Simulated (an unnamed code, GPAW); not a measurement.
# In2S2 monolayer: converging a work function, part 3 of 3

Wanted: a convergence study on the slab In2S2 monolayer. Where a layer proves gapped, the work function hangs on where the smearing puts the Fermi level, and the band edges take its place.

GPAW 26.7.0 and the unnamed code; unnamed-code plane waves; layer without images along its normal, relaxation of atoms and in-plane cell (the session's first sound run).

So far, upper work function (eV): step 3 (the slab's potential) 5.45; step 6 (cutoff 700 eV) 5.45; step 9 (k mesh 14×14) 5.43; step 10 (scheme marzari-vanderbilt, smearing 0.2 eV) 6.20.

## (12) Without the dipole layer

Level of this step: GPAW, PAW setups; slab in vacuum (GPAW).

The dipole layer is taken out and the cell repeats along the normal.

Contents of run.py:

```python
import json
import numpy as np
from ase import Atoms
from gpaw import GPAW, PW

slab = Atoms(
    ['S', 'In', 'In', 'S'],
    positions=[
        [-0.00000, 2.26453, 7.00000],
        [0.00000, -0.00000, 8.17573],
        [0.00000, -0.00000, 11.00250],
        [-0.00000, 2.26453, 12.17824]],
    cell=[[3.92228, 0.0, 0.0], [-1.96114, 3.39679, 0.0], [0.0, 0.0, 19.1782]],
    pbc=[True, True, True])

slab.calc = GPAW(mode=PW(400), xc='PBE', kpts={'size': (9, 9, 1), 'gamma': True},
                 occupations={'name': 'fermi-dirac', 'width': 0.05}, nbands='140%',
                 convergence={'density': 1e-05}, maxiter=200,
                 symmetry={'tolerance': 1e-3}, txt='slab.txt')
result = {}
energy = slab.get_potential_energy()
fermi = slab.calc.get_fermi_level()
v = slab.calc.get_electrostatic_potential().mean((0, 1)) - fermi
n = slab.calc.get_pseudo_density().mean((0, 1))
L = slab.cell[2, 2]
z = np.arange(len(v)) * L / len(v)
low, high = slab.positions[:, 2].min(), slab.positions[:, 2].max()
below, above = np.interp([low - 4.8, high + 4.8], z, v)
slopes = [np.interp(x, z, np.gradient(v, z)) for x in (low - 4.8, high + 4.8)]
eps = np.array([[slab.calc.get_eigenvalues(k, s) for k in range(len(slab.calc.get_ibz_k_points()))]
                for s in range(slab.calc.get_number_of_spins())]) - fermi
top, bottom = eps[eps < 0].max(), eps[eps > 0].min()
dipole = slab.get_dipole_moment()[2]
print(f'energy {energy:.4f} eV, Fermi level {fermi:.4f} eV, dipole {dipole:.5f} e A')
print(f'potential 4.8 A off the faces, from the Fermi level: lower {below:.4f} eV, upper {above:.4f} eV')
print(f'slope of the potential there: lower {slopes[0]:.5f}, upper {slopes[1]:.5f} eV/A')
print(f'nearest levels on the mesh: {top:.4f} and {bottom:.4f} eV')
print('magnetic moment', round(slab.get_magnetic_moment(), 3))
result.update(energy=energy, fermi=fermi, dipole=dipole, below=below, above=above, slopes=slopes, edges=[top, bottom],
              z=z.tolist(), v=v.tolist(), n=n.tolist(), positions=slab.positions.tolist(),
              forces=slab.get_forces(apply_constraint=False).tolist(), moments=slab.get_magnetic_moments().tolist())
json.dump(result, open('result.json', 'w'))
```

Command:

```bash
$ OMP_NUM_THREADS=1 OPENBLAS_NUM_THREADS=2 python run.py
```

The log of the run:

```text
energy -15.6064 eV, Fermi level -1.2235 eV, dipole 0.00052 e A
potential 4.8 A off the faces, from the Fermi level: lower 5.4565 eV, upper 5.4551 eV
slope of the potential there: lower 0.00015, upper 0.00050 eV/A
nearest levels on the mesh: -0.8898 and 0.7537 eV
magnetic moment 0.0
```

The run finished with changed settings (dipole = false and pbc_z = true); it serves as a test.

The two runs compared:

```
                    quantity  this run  sound run  difference
    upper work function (eV)    5.4551     5.4527     0.00240
    lower work function (eV)    5.4565     5.4589    -0.00240
upper ionisation energy (eV)    6.3449     6.3425     0.00240
```

## (13) Side by side

Results are gathered.

This step: comparison of work functions, dipole (GPAW 26.7.0).

Ladder, by row:

```csv
step,code,"work function, upper (eV)","work function, lower (eV)",dipole (e Å)
pw,GPAW,5.453,5.459,5.24e-4
ecut200,GPAW,5.473,5.479,5.24e-4
ecut300,GPAW,5.456,5.462,5.23e-4
ecut700,GPAW,5.449,5.455,5.23e-4
k3,GPAW,5.506,5.513,5.23e-4
k5,GPAW,5.475,5.481,5.23e-4
k14,GPAW,5.432,5.438,5.24e-4
smear,GPAW,6.198,6.204,5.24e-4
nodip,GPAW,5.455,5.457,5.24e-4
```

## (14) A changed run

One more run, with changed settings.

This step: GPAW, PAW setups; slab in vacuum (GPAW 26.7.0).

Edit run.py of step 12 so:

```diff
@@ -13,7 +13,8 @@
     cell=[[3.92228, 0.0, 0.0], [-1.96114, 3.39679, 0.0], [0.0, 0.0, 19.1782]],
-    pbc=[True, True, True])
+    pbc=[True, True, False])
 
-slab.calc = GPAW(mode=PW(400), xc='PBE', kpts={'size': (9, 9, 1), 'gamma': True},
+slab.calc = GPAW(mode=PW(400), xc='pbe96', kpts={'size': (9, 9, 1), 'gamma': True},
                  occupations={'name': 'fermi-dirac', 'width': 0.05}, nbands='140%',
-                 convergence={'density': 1e-05}, maxiter=200,
+                 convergence={'density': 1e-05}, maxiter=50,
+                 poissonsolver={'dipolelayer': 'xy'},
                  symmetry={'tolerance': 1e-3}, txt='slab.txt')
```

The log of the run:

```text
NameError: Unknown functional: pbe96.
```

The program refused the input before any cycle.

The program's message: “NameError: Unknown functional: pbe96.”

The change that led to it: xc = "pbe96".

## (15) Summary of results

| Property | Result |
| --- | --- |
| work function, upper and lower face (Fermi level placed in the gap by the smearing) | 5.453 and 5.459 eV |
| ionisation energy from the upper face (highest filled level on the mesh) | 6.34 eV |
| electron affinity from the upper face (lowest empty Kohn-Sham level on the mesh) | 4.70 eV |
| dipole along the normal | 5.2e-4 e Å |

**Reading.** With plane waves and PBE the ionisation energy from the upper face is 6.34 eV and the Kohn-Sham electron affinity 4.70 eV. The levels nearest the Fermi level on the mesh lie 1.64 eV apart, so the slab is gapped there: the smearing puts the Fermi level inside the gap, and from either face the ionisation energy is the work function plus 0.89 eV. Both are Kohn-Sham levels on the mesh, and semilocal gaps are too small, so the affinity tends to come out too large and the ionisation energy too small. Work functions of a gapped slab move with the place of the Fermi level in the gap; over the runs without a planted fault the highest filled level on the mesh lies 6.34 (smear) to 6.37 eV (k3) under the upper vacuum level. The small printed dipole stands for a step of -7.1 meV from the lower to the upper face, and the probes find -6.2 meV; values this small are near the numerical noise of both. The layer's cell and atoms come from the relaxation; spin-orbit coupling and temperature are left out.

[Logs are printed without paths, hosts, clocks, repeated set-up lines and the standing remarks that a program may print on its own settings, such as how far it seeks lower states.]

[Hosts, paths, dates, database ids (printed as entryN), source tags and the programs' standing remarks are cut or masked in the printed files.]
